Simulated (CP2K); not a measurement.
Consider pyridine at its PBE geometry (Å).

```xyz
11

C    -0.3936    1.1315    0.0220
C    -1.2804    0.0696   -0.1658
C    -0.7717   -1.2325   -0.1859
N     0.5318   -1.5264   -0.0337
C     1.3719   -0.4916    0.1498
C     0.9627    0.8449    0.1857
H    -0.7529    2.1604    0.0416
H    -2.3485    0.2417   -0.2970
H    -1.4392   -2.0861   -0.3297
H     2.4264   -0.7502    0.2763
H     1.6935    1.6389    0.3367
```

Method: CP2K XAS_TDP, all-electron GAPW, PBEh(45%), aug-cc-pVDZ, TDA, GW2X-corrected core level, no relativity.

Predict the bright core excitations at the N K edge.

Leading lines: N4 399.60 eV. The leading line of an atom is its first one with 35 % of the strongest within 2.5 eV of its lowest line over the strength cut. Core ionisation energies at this level: N4 405.41 eV.

The first six lines of each atom with a strength over 0.0015:

```tsv
atom	energy (eV)	states	strength, one atom	above the computed threshold
N4 (bonded to 2 C)	399.60	1	0.0512	
	404.67	1	0.0018	
	406.26	1	0.0050	yes
	406.66	1	0.0037	yes
	406.74	1	0.0033	yes
	407.02	1	0.0054	yes
```

Lines are vertical, at one geometry, with no vibrational structure. GW2X ionisation energies and lines can be off by 1 to 2 eV either way, and a good line position may hide errors that cancel. These values hold no scalar relativity, about 0.2 eV for N 1s. Rydberg lines, and the discretised continuum above threshold, depend on the basis and the box.

The run (CP2K, core-level spectrum, PBEh(45%), all-electron, C5H5N, 11 atoms, basis aug-cc-pVDZ) took 13 s on 4 threads of Arm Neoverse V2, shared host.

[Banner, clock and machine lines of the logs are left out without a mark of their own.]

[Logs are printed without paths, hosts, clocks, repeated set-up lines and the standing remarks that a program may print on its own settings, such as how far it seeks lower states.]

[Hosts, paths, dates, database ids (printed as entryN), source tags and the programs' standing remarks are cut or masked in the printed files.]
